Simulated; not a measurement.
# TiC (model cell, started as layered BN type): the cell at rest

Task: relax TiC (model cell, started as layered BN type) tightly.

Program: an electronic-structure code. Level of theory: DFT PBE, scalar-relativistic, plane waves, PAW. Results are calculated unless marked as measured.

The structure was built from a prototype and need not be the compound's stable phase.

## 1. Set-up

The structure is hexagonal, space group P6_3/mmc (No. 194). Conventional cell: a = 3.354 Å, b = 3.354 Å, c = 4.841 Å, α = 90.00°, β = 90.00°, γ = 120.00°. Nearest to Ti lie 3 C at 1.94 Å. Nearest to C lie 3 Ti at 1.94 Å. Farther neighbours are not listed.

## 2. A coarse first look

First a cheap look: the gap decides the mesh and the occupations, the pressure tells how far the cell has to move.

Input file input.yaml:

```yaml
crystal:
  lattice:
    - [3.35429, 0.0, 0.0]
    - [-1.67714, 2.9049, 0.0]
    - [0.0, 0.0, 4.8415]
  atoms:
    - { symbol: Ti, position: [0.333333, 0.666667, 0.25] }
    - { symbol: Ti, position: [0.666667, 0.333333, 0.75] }
    - { symbol: C, position: [0.666667, 0.333333, 0.25] }
    - { symbol: C, position: [0.333333, 0.666667, 0.75] }
kpoints:
  mp_grid: { grid: [6, 6, 4] }
hamiltonian:
  xc: pbe
scf:
  occupations: { method: gaussian, width: 0.1 }
output:
  forces: true
  stress: true
  eigenvalues: true
```

The run is started by

```bash
dft run input.yaml --threads 4 --pin off --max-ram 7168MiB --backend cpu --events-out ev --progress --plain --runs-dir out
```

Numbers of over 12 decimals in the logs are rounded to 6 here.

Log:

```text
[...]
--- Band table (eV; the first three rows and the last of 21) ---
  k-point 0: bands = [... 12 lower, 9.0482, 9.0918, 9.0918, 13.0642, 13.2742, 13.2742, 13.7326, 14.9294]
  k-point 1: bands = [... 12 lower, 8.9911, 9.0297, 9.0297, 10.8920, 13.6400, 13.6400, 14.8341, 14.8341]
  k-point 2: bands = [... 12 lower, 8.9537, 8.9537, 9.1676, 9.1676, 14.3675, 14.3675, 14.3675, 14.3675]
  k-point 20: bands = [... 12 lower, 9.8974, 9.8974, 10.4448, 10.4448, 13.0299, 13.0299, 14.3096, 14.3096]
[key lines of the parts left out:]
SCF converged after 6 iterations
Free energy (F): -5502.269897 eV
Fermi energy:    11.823641 eV
P = ⅓ Tr σ = 14.2232 GPa (142.232 kbar)
```

Wall time 0.29 s (4 threads of Intel Xeon 6975P-C (Granite Rapids), shared host); peak memory 0.34 GiB; 0.72 s of CPU time.

This step gave:

| Quantity | Value |
| --- | --- |
| pressure | 14.22 GPa |
| volume per atom | 11.79 Å³ |
| gap on the k-mesh | 0 eV |

The coarse mesh shows no gap and a pressure of 14.2 GPa.

## 3. Coarse relaxation

A rough relaxation comes first, because large forces or stress need no tight tolerances yet.

Changes to input.yaml since step 2:

```diff
@@ -11,3 +11,3 @@
 kpoints:
-  mp_grid: { grid: [6, 6, 4] }
+  mp_grid: { grid: [9, 9, 4] }
 hamiltonian:
@@ -20 +20,6 @@
   eigenvalues: true
+relax:
+  adjacent_minimum: "off"
+  f_tol: 0.05
+  max_steps: 80
+  cell: { stress_tol: 0.5 }
```

Log:

```text
[...]
Crystal: 4 atoms, lattice volume = 47.175 Å³
Basis set: ecut = 420 eV, 917 PW (Γ), exchange–correlation on 48×48×72 points (8 copies of the dense FFT grid, shifted against one another)
Bands: 20, of which v1, the nominal top of the filled ones, is band 16 counted from 1 (15 counted from 0)
Symmetry: 24 space group operations
[...]
cell:  # Å, volume = 48.5059 Å³
    - [3.612859, -3.109279915492363e-6, 0.0]
    - [-1.806427, 3.128829, 0.0]
    - [0.0, 0.0, 4.291033]
  atoms:
    - { symbol: Ti, position: [0.333333, 0.666667, 0.25] }
    - { symbol: Ti, position: [0.666667, 0.333333, 0.750000] }
    - { symbol: C, position: [0.666667, 0.333333, 0.25] }
    - { symbol: C, position: [0.333333, 0.666667, 0.750000] }
[key lines of the parts left out:]
SCF converged after 6 iterations
Free energy (F): -5503.549638 eV
Fermi energy:    11.436414 eV
P = ⅓ Tr σ = 0.0177 GPa (0.177 kbar)
```

The job ended after 3.1 s (4 threads; peak memory 0.39 GiB; 10 s of CPU time).

The steps of the relaxation:

```csv
step,energy less that of the first step (eV),largest force component (eV/Å),pressure (GPa),volume (Å³)
1,0.0000,0.0000,13.92,47.17
2,-0.7605,0.0000,6.74,47.31
3,-1.1537,0.0000,6.01,46.94
4,-1.2419,0.0000,0.80,48.23
5,-1.2417,0.0000,-0.54,48.53
6,-1.2422,0.0000,0.00,48.41
7*,-1.2552,0.0000,0.35,48.41
8,-1.2552,0.0000,0.02,48.51
9*,-1.2554,0.0000,0.02,48.51
```

Relaxation steps marked * repeat the geometry before them on a plane-wave basis chosen anew for their cell, so energy and pressure can jump there.

The run keeps the 24 symmetry operations that it works with, so distortions that break them were not tested.

```csv
"conventional cell, symmetrised",before,after,change
a (Å),3.354,3.613,+7.7 %
b (Å),3.354,3.613,+7.7 %
c (Å),4.841,4.291,-11.4 %
volume (Å³/atom),11.79,12.13,+2.8 %
```

The relaxed structure:

```xyz
4
Lattice="3.6129 0.0000 0.0000 -1.8064 3.1288 0.0000 0.0000 0.0000 4.2910" Properties=species:S:1:pos:R:3 pbc="T T T"
Ti    0.0000    2.0859    1.0728
Ti    1.8064    1.0429    3.2183
C     1.8064    1.0429    1.0728
C     0.0000    2.0859    3.2183
```

This step gave:

| Item | Value |
| --- | --- |
| pressure | 0.01773 GPa |
| volume per atom | 12.13 Å³ |

In this step the volume went from 11.79 to 12.13 Å³/atom.

## 4. Relaxation

Harmonic phonons are second derivatives at a point where the forces vanish, and they are wanted at zero stress, so atoms and cell are relaxed first.

Input file input.yaml:

```yaml
crystal:
  lattice:
    - [3.6128591094, -3.1093e-06, 0.0]
    - [-1.806426862, 3.1288293237, 0.0]
    - [0.0, 0.0, 4.2910334053]
  atoms:
    - { symbol: Ti, position: [0.3333333333, 0.6666666667, 0.25] }
    - { symbol: Ti, position: [0.6666666667, 0.3333333333, 0.75] }
    - { symbol: C, position: [0.6666666667, 0.3333333333, 0.25] }
    - { symbol: C, position: [0.3333333333, 0.6666666667, 0.75] }
kpoints:
  mp_grid: { grid: [15, 15, 10] }
hamiltonian:
  xc: pbe
scf:
  occupations: { method: gaussian, width: 0.1 }
output:
  forces: true
  stress: true
  eigenvalues: true
  write_density: true
  write_potential: true
  elf: true
  volumetric_format: npy
relax:
  adjacent_minimum: "off"
  f_tol: 0.005
  max_steps: 80
  cell: { stress_tol: 0.05 }
```

Log:

```text
[...]
Crystal: 4 atoms, lattice volume = 48.506 Å³
Basis set: ecut = 420 eV, 939 PW (Γ), exchange–correlation on 50×50×60 points (8 copies of the dense FFT grid, shifted against one another)
Bands: 20, of which v1, the nominal top of the filled ones, is band 16 counted from 1 (15 counted from 0)
[... 1 set-up line as in the run before ...]
[...]
k-points: 162 of 2250
[...]
SCF iter   1: F=—  HF=-5503.569324 eV  |F-HF|=—  |Δ(HF+E_count)|=         —  Δρ=6.94e-3  dr2=1.39e-2  ethr=1.77e-3  ⟨swp⟩=4.0  Hψ=12735  notcnv=0
[...]
SCF iter   6: F=-5503.563819 eV  HF=-5503.563819 eV  |F-HF|=4.90e-8  |Δ(HF+E_count)|=   4.76e-9  Δρ=1.47e-5  dr2=9.49e-8  ethr=3.13e-10  ⟨swp⟩=6.7  Hψ=19615  notcnv=0
SCF 1 converged in 6 iterations: F = -5503.563819 eV  dr2 = 9.49e-8
[...]
relax step   1: F+E_penalty+E_count = -5503.56381914 eV  Δ(F+E_penalty+E_count) = +0.000e0 eV  max|allowed force component| = 2.059e-16 eV/Å  Δτ_max = 0.0000 Å  P = -0.022 GPa  Ω = 48.506 Å³  (6 SCF iters, dr2 threshold 1.00e-7 eV, accepted)
Crystal: 4 atoms, lattice volume = 48.504 Å³
[...]
SCF iter   6: F=-5503.563888 eV  HF=-5503.563888 eV  |F-HF|=1.12e-10  |Δ(HF+E_count)|=  6.14e-10  Δρ=6.82e-7  dr2=1.80e-10  ethr=1.21e-11  ⟨swp⟩=4.6  Hψ=16222  notcnv=0
SCF 2 converged in 6 iterations: F = -5503.563888 eV  dr2 = 1.80e-10
relax step   2: F+E_penalty+E_count = -5503.56388777 eV  Δ(F+E_penalty+E_count) = -6.863e-5 eV  max|allowed force component| = 1.226e-16 eV/Å  Δτ_max = 0.0000 Å  P = +0.009 GPa  Ω = 48.504 Å³  energy of the carried Pulay correction = +2.216e-6 eV  (6 SCF iters, dr2 threshold 3.95e-7 eV, accepted)
Crystal: 4 atoms, lattice volume = 48.517 Å³
[...]
SCF iter   6: F=-5503.563891 eV  HF=-5503.563891 eV  |F-HF|=3.27e-11  |Δ(HF+E_count)|=  1.47e-10  Δρ=4.26e-7  dr2=1.04e-10  ethr=4.05e-12  ⟨swp⟩=4.7  Hψ=15688  notcnv=0
SCF 3 converged in 6 iterations: F = -5503.563891 eV  dr2 = 1.04e-10
relax step   3: F+E_penalty+E_count = -5503.56389064 eV  Δ(F+E_penalty+E_count) = -2.872e-6 eV  max|allowed force component| = 4.962e-17 eV/Å  Δτ_max = 0.0000 Å  P = -0.018 GPa  Ω = 48.517 Å³  energy of the carried Pulay correction = -1.462e-5 eV  (6 SCF iters, dr2 threshold 7.09e-8 eV, accepted)
[...]
SCF iter   8: F=-5503.563914 eV  HF=-5503.563914 eV  |F-HF|=9.09e-13  |Δ(HF+E_count)|=  9.09e-13  Δρ=3.27e-9  dr2=1.29e-15  ethr=1.00e-12  ⟨swp⟩=2.3  Hψ=8980  notcnv=0
SCF 4 converged in 8 iterations: F = -5503.563914 eV  dr2 = 1.29e-15
relax step   4: F+E_penalty+E_count = -5503.56391361 eV  Δ(F+E_penalty+E_count) = -2.297e-5 eV  max|allowed force component| = 9.714e-17 eV/Å  Δτ_max = 0.0000 Å  P = -0.018 GPa  Ω = 48.517 Å³  stress off target by 1.78e-2 GPa  SCF on the basis re-selected at this cell (its energy is not comparable with the rows above)  (8 SCF iters)
[...]
SCF converged after 8 iterations
Free energy (F): -5503.563914 eV
[...]
Internal energy: -5503.561737 eV  (E = F + TS)
E sigma→0 (E₀):  -5503.562825 eV
Entropy (-TS):   -0.002177 eV (-0.544 meV/atom)
Fermi energy:    11.538511 eV
[...]
--- Stress (GPa, compression-positive) ---
       -0.017407      -0.000000       0.000000
       -0.000000      -0.017407       0.000000
        0.000000       0.000000      -0.017816
  P = ⅓ Tr σ = -0.0175 GPa (-0.175 kbar)
--- Band table (eV; the first three rows and the last of 162) ---
  k-point 0: bands = [... 12 lower, 9.0716, 9.0716, 9.1150, 12.3060, 12.3060, 13.3578, 13.6002, 14.5206]
  k-point 1: bands = [... 12 lower, 8.9724, 9.0131, 9.0131, 12.3679, 12.4432, 12.4432, 14.4025, 14.5571]
  k-point 2: bands = [... 12 lower, 8.8325, 8.8762, 8.8762, 11.2245, 12.8056, 12.8056, 14.6294, 14.6294]
  k-point 161: bands = [... 12 lower, 9.0050, 9.0050, 9.8756, 9.8756, 12.4792, 12.4792, 14.8489, 14.8489]
--- Relaxed structure (3 steps of the walk, 3 accepted, 1 SCFs on fresh bases) ---
[...]
cell:  # Å, volume = 48.5166 Å³
    - [3.614986, -3.111111233493102e-6, 0]
    - [-1.807490, 3.130671, 0]
    - [0, 0, 4.286935]
  atoms:
    - { symbol: Ti, position: [0.333333, 0.666667, 0.250000] }
    - { symbol: Ti, position: [0.666667, 0.333333, 0.750000] }
    - { symbol: C, position: [0.666667, 0.333333, 0.250000] }
    - { symbol: C, position: [0.333333, 0.666667, 0.750000] }
```

Elapsed: 5 s, on 4 threads; peak memory 0.49 GiB.

Little changed from the start: no atom moved by 0.005 Å and no cell edge by 0.1 %.

This step gave:

- pressure: -0.01754 GPa

Electrostatic potential energy in the ac plane at fractional y = 0.333, with atoms of Ti and C within 0.2 Å of it. With pseudopotentials it is smooth inside the atoms' cores, unlike the true potential.

Values in eV, 16 rows by 14 columns, each cell a mean:
```
 13  14  14  14  13  12   8   2  -5  -8  -7   0   6  10
 12  13  14  14  13  10   2  -9 -18 -21 -20 -13  -2   7
 11  13  13  13  12   7  -5 -18 -25 -26 -26 -22 -11   3
 10  12  13  13  11   6  -9 -21 -27 -27 -27 -24 -15   0
 10  13  13  13  11   6  -7 -20 -26 -27 -27 -23 -13   2
 12  13  14  14  12   9   0 -12 -21 -23 -22 -16  -5   6
 13  14  14  14  13  11   7   0  -8 -11 -10  -3   5  10
 13  13  13  13  13  13  11   8   5   3   4   7  10  12
 13  12  11  12  12  13  12  11   7   5   6  10  12  13
 11  10   9   9  10  12  11   7  -5 -13 -10   3  10  12
 10   7   6   6   9  10   8  -5 -30 -38 -37 -14   5  10
  9   6   4   5   7   9   6 -14 -39 -41 -41 -26   1   9
  9   7   5   6   8  10   7  -9 -35 -41 -41 -20   3  10
 11   9   8   8  10  11  10   4 -11 -21 -17  -1   9  12
 12  11  11  11  12  13  12  10   6   3   5   9  12  13
 13  13  13  13  13  13  12  10   8   6   7   9  11  13
```
Columns run along a (3.6 Å; values clipped at the 3rd and 97th percentile), rows up along c (4.3 Å). Atoms in or near the plane, at fractional coordinates: Ti at (0.67, 0.75), C at (0.67, 0.25).

ELF in the ac plane at fractional y = 0.333, with atoms of Ti and C within 0.2 Å of it. It is the smooth field of the valence electrons, not physical close to the nuclei.

Ten even steps from '_' (0.05) to '@' (0.79), each cell a mean:
```
::==++==--..__..::==--..__..
--**####==....--**####++..__
--##%%%%++::::****==++##==..
--##@@%%++::==##==__..##++..
--##%%%%++::--##++::==##++..
--**%%##++....==######++::__
--++++++--..__..--++==::__..
::::::::::::::::::--::::::::
::______..--**##%%%%%%%%##++
::______..==%%@@@@@@@@@@@@##
::______..++@@@@##==++@@@@##
::______..++@@@@==__::%%@@##
::______..++@@@@**::==%%@@##
::______..++%%@@@@%%@@@@@@##
::______..==##%%@@@@@@%%##++
::......::::--==========----
```
Columns run along a (3.6 Å), rows up along c (4.3 Å). Atoms in or near the plane, at fractional coordinates: Ti at (0.67, 0.75), C at (0.67, 0.25).

Valence density in the ac plane at fractional y = 0.333, with atoms of Ti and C within 0.2 Å of it. It is the smooth field of the valence electrons, not physical close to the nuclei.

Ten steps, logarithmic in the rise over the least value, from '_' (0.1 e/Å³) to '@' (9.8 e/Å³), each cell a mean:
```
__________....::==++++--::..
............::++##%%##**--..
..::::::..::==##%%@@@@%%++::
::::::::::::++##@@@@@@%%**--
::::::::::::==##@@@@@@%%++--
............--++##%%%%**==::
__......__....--++++++==::..
____________..::------::....
__________..::----====--::..
..________..--==++++++==--::
..........::--++++****++==--
::........::==++******++==--
..........::--++++****++==--
..______..::--==++++++==--::
__________..::--======--::..
____________..::------::::..
```
Columns run along a (3.6 Å), rows up along c (4.3 Å). Atoms in or near the plane, at fractional coordinates: Ti at (0.67, 0.75), C at (0.67, 0.25).

In this step the volume went from 12.13 to 12.13 Å³/atom.

## 5. Relaxing to small forces for the phonons

Phonons need a cell at rest on their own settings, so the relaxation is repeated with tight tolerances on forces and stress, using the mesh and the filling of the phonon run that follows.

Input file input.yaml:

```yaml
crystal:
  lattice:
    - [3.6149856858, -3.1111e-06, 0.0]
    - [-1.8074901486, 3.1306709938, 0.0]
    - [0.0, 0.0, 4.2869351296]
  atoms:
    - { symbol: Ti, position: [0.3333333333, 0.6666666667, 0.25] }
    - { symbol: Ti, position: [0.6666666667, 0.3333333333, 0.75] }
    - { symbol: C, position: [0.6666666667, 0.3333333333, 0.25] }
    - { symbol: C, position: [0.3333333333, 0.6666666667, 0.75] }
kpoints:
  mp_grid: { grid: [15, 15, 12] }
hamiltonian:
  xc: pbe
scf:
  occupations: { method: methfessel_paxton, width: 0.2 }
output:
  forces: true
  stress: true
  eigenvalues: true
relax:
  adjacent_minimum: "off"
  f_tol: 0.001
  max_steps: 60
  cell: { stress_tol: 0.01 }
```

Log:

```text
[...]
Crystal: 4 atoms, lattice volume = 48.517 Å³
Basis set: ecut = 420 eV, 939 PW (Γ), exchange–correlation on 50×50×60 points (8 copies of the dense FFT grid, shifted against one another)
Bands: 20, of which v1, the nominal top of the filled ones, is band 16 counted from 1 (15 counted from 0)
[... 1 set-up line as in the run before ...]
[...]
k-points: 189 of 2700
[...]
--- Relaxed structure (2 steps of the walk, 2 accepted, 1 SCFs on fresh bases) ---
[...]
cell:  # Å, volume = 48.5135 Å³
    - [3.614882, -3.111015747701736e-6, 0.0]
    - [-1.807438, 3.130581, 0.0]
    - [0.0, 0.0, 4.286903]
  atoms:
    - { symbol: Ti, position: [0.333333, 0.666667, 0.250000] }
    - { symbol: Ti, position: [0.666667, 0.333333, 0.750000] }
    - { symbol: C, position: [0.666667, 0.333333, 0.250000] }
    - { symbol: C, position: [0.333333, 0.666667, 0.750000] }
[key lines of the parts left out:]
SCF converged after 7 iterations
Free energy (F): -5503.561903 eV
Fermi energy:    11.558017 eV
P = ⅓ Tr σ = -0.0027 GPa (-0.027 kbar)
```

The job ended after 3.9 s (4 threads; peak memory 0.5 GiB).

Little changed from the start: no atom moved by 0.005 Å and no cell edge by 0.1 %.

This step gave:

| Item | Value |
| --- | --- |
| pressure | -0.002738 GPa |

The forces vanish by symmetry and the pressure is -0.003 GPa, within the tolerances set. The cell now holds 12.13 Å³/atom.

## 6. Results

```yaml
space_group_after_relaxation_within_0p01_a: P6_3/mmc
lattice_constant_a: 3.615 Å
lattice_constant_b: 3.615 Å
lattice_constant_c: 4.287 Å
volume_per_atom: 12.1 Å³
```

**Reading.** The forces vanish by symmetry and the pressure is -0.003 GPa, within the tolerances set. The cell now holds 12.13 Å³/atom. The relaxation keeps the symmetry of its start, so it says nothing on stability against lower symmetry. The starting cell was built on a prototype and not taken from a measurement, so the phase need not exist.

[Logs are printed without paths, hosts, clocks, repeated set-up lines and the standing remarks that a program may print on its own settings, such as how far it seeks lower states.]

[Hosts, paths, dates, database ids (printed as entryN), source tags and the programs' standing remarks are cut or masked in the printed files.]
